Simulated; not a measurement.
# Calculated records

A hypothetical structure for DyAl3C. Symmetry: Pm-3m, No. 221, cubic system. The conventional cell has a = 4.358 Å, b = 4.358 Å, c = 4.358 Å, α = 90.00°, β = 90.00°, γ = 90.00°. Nearest to Dy lie 12 Al at 3.08 Å. Nearest to Al lie 2 C at 2.18 Å and 8 Al at 3.08 Å and 4 Dy at 3.08 Å. Nearest to C lie 6 Al at 2.18 Å. Farther neighbours are not listed. The calculation used DFT, PBE, plane-wave PAW, default files, scalar-relativistic, ferromagnetic start, cell and ions relaxed at zero pressure, with cutoff 420 eV, 6×6×6 k-mesh, Fermi-Dirac occupations, smearing width 0.05 eV, collinear spin, starting moments 5 0 0 0 0 μB. The space group, relaxed is Pm-3m. The conventional cell is a = 4.358, b = 4.358, c = 4.358 Å; α = 90.0°, β = 90.0°, γ = 90.0°, the volume per atom is 16.56 Å³ (guess 16.78) and the total moment is 4.28 μB in the cell of 5 atoms. It took 1 run, 5.2 s in all on 4 threads of Intel Xeon Platinum 8488C (Sapphire Rapids), shared host (the runs of this entry). DyAl3C relaxes to Pm-3m with a = 4.358, b = 4.358 and c = 4.358 Å. The guessed volume was near the relaxed one. In doubt: a part-filled 4f shell, where there is one, can sit in one of many states, so energies may not be the lowest and differences between runs may mislead; derivatives with an open 4f shell can jump between states, which bears on forces and vibrations. The run is spin-polarised, with a total moment of 4.28 μB a cell (absolute 4.93). The f shell may be open and has no Hubbard U, so its place in energy and the volume are uncertain. Spin-orbit coupling is left out, which can matter for elements this heavy.

```xyz
5
Lattice="4.3582 0.0000 0.0000 0.0000 4.3582 0.0000 0.0000 0.0000 4.3582" Properties=species:S:1:pos:R:3 pbc="T T T"
Dy    0.0000    0.0000    0.0000
Al    2.1791    0.0000    2.1791
Al    2.1791    2.1791    0.0000
Al    0.0000    2.1791    2.1791
C     2.1791    2.1791    2.1791
```

AlGa2, from a guessed structure to a relaxed one. Symmetry: I4/mmm, No. 139, tetragonal system. The conventional cell has a = 3.506 Å, b = 3.506 Å, c = 8.887 Å, α = 90.00°, β = 90.00°, γ = 90.00°. Nearest to Ga lie 5 Al at 2.88 to 2.98 Å and 5 Ga at 2.90 to 2.93 Å. Al has 10 Ga at 2.88 to 2.98 Å nearest. Farther neighbours are not listed. The calculation used DFT, PBE, plane-wave PAW, default files, scalar-relativistic, no spin, cell and ions relaxed at zero pressure, with cutoff 420 eV, 12×12×12 k-mesh, Fermi-Dirac occupations, smearing width 0.05 eV. The space group, relaxed is I4/mmm and the conventional cell is a = 3.506, b = 3.506, c = 8.887 Å; α = 90.0°, β = 90.0°, γ = 90.0°. The volume per atom is 18.21 Å³ (guess 15.83). It took 1 run, 20 s in all on 4 threads of Intel Xeon Platinum 8488C (Sapphire Rapids), shared host (the runs of this entry). AlGa2 relaxes to I4/mmm with a = 3.506, b = 3.506 and c = 8.887 Å. The guessed volume was 13 % too small.

[Logs are printed without paths, hosts, clocks, repeated set-up lines and the standing remarks that a program may print on its own settings, such as how far it seeks lower states.]

[Hosts, paths, dates, database ids (printed as entryN), source tags and the programs' standing remarks are cut or masked in the printed files.]
